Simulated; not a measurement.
Computed results, one entry a study.

**Al(111) / 6.0 Å vacuum / Au(111): current against voltage**

The cell holds 22 atoms: 11 Al and 11 Au. Cell: a = 2.862 Å, b = 2.862 Å, c = 67.270 Å, α = 90.0°, β = 90.0°, γ = 120.0°. It derives from Al and Au. Regions: left lead, 11 atoms (11 Al); right lead, 11 atoms (11 Au). Vacuum lies along c.

```
method                    : plane-wave DFT, PBEsol, PAW files; density and current solved under bias between two reservoirs (Landauer), atoms on ideal sites; PAW set soft_1 (and 1 further level or step)
program                   : unnamed code
settings of one run       : cutoff 420 eV, 8×8×1 k-mesh, Fermi-Dirac occupations, smearing width 0.1 eV, left face Al(111), right face Au(111), gap 6 A, plane to plane, PAW set soft 1
cost                      : 2 runs, 8.8 min in all on 4 threads of Arm Neoverse V1, shared host (the runs of this entry)
notes                     : The program’s warnings: xc potential rough in thin density. Spin-orbit coupling is left out, which matters for Au.
conductance at 0 V        : 5.8e12 S/m²
current density at -1 V   : -6.86e12 A/m²
current density at -0.5 V : -3.21e12 A/m²
current density at 0.5 V  : 2.96e12 A/m²
current density at 1 V    : 5.35e12 A/m²
voltage drop at 1 V       : 0.990 V
```

The junction passes 5.4e12 A/m² at 1 V and has a conductance of 5.8e12 S/m² at 0 V. With 0.0053 G0 per surface cell the junction is in the tunnelling regime.

[Logs are printed without paths, hosts, clocks, repeated set-up lines and the standing remarks that a program may print on its own settings, such as how far it seeks lower states.]

[Hosts, paths, dates, database ids (printed as entryN), source tags and the programs' standing remarks are cut or masked in the printed files.]
